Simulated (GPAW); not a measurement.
An input for GPAW 26.7.0 (MgSe (honeycomb monolayer)):

```python
import json
import numpy as np
from gpaw.mpi import world
from gpaw.response.g0w0 import G0W0

gw = G0W0('full.gpw',
    filename='gw',
    kpts=[0, 6],
    bands=(6, 10),
    ecut=24,
    nbands=49,
    truncation='2D',
    integrate_gamma='sphere',
    q0_correction=True,
    frequencies={'type': 'nonlinear', 'domega0': 0.15, 'omega2': 15.0},
    eta=0.1,
    nblocksmax=True)
gw.calculate()
res = {mode: {k: v for k, v in r.items() if k != 'sigma_eskwn'}
       for mode, r in gw.all_results.items()}

if world.rank == 0:
    with open('result.json', 'w') as f:
        json.dump(res, f, default=lambda x: x.tolist())
```

```sh
mpirun -n 4 gpaw python run.py
```

The stored states that it reads are on a 9×9×1 mesh. The cell holds 2 atoms: 1 Mg and 1 Se. Its edges and angles: a = 4.313 Å, b = 4.313 Å, c = 11.400 Å, α = 90.0°, β = 90.0°, γ = 120.0°. Vacuum lies along c.

Estimate wall time and host memory on 4 MPI ranks of Arm Neoverse V1, shared host.

It took 61 s; on shared hardware allow 31 s to 2 min. Peak host memory was 1.7 GiB.

The screening grows as filled bands × empty bands × pairs of k points, times the square of the screening basis for the matrix.

[Paths, hosts, dates, memory and timing lines, banners, echoed tables and standing remarks are left out of the program output.]

[Logs are printed without paths, hosts, clocks, repeated set-up lines and the standing remarks that a program may print on its own settings, such as how far it seeks lower states.]

[Runs of the session that timed out or met a known fault of the program may be left out.]

[Hosts, paths, dates, database ids (printed as entryN), source tags and the programs' standing remarks are cut or masked in the printed files.]
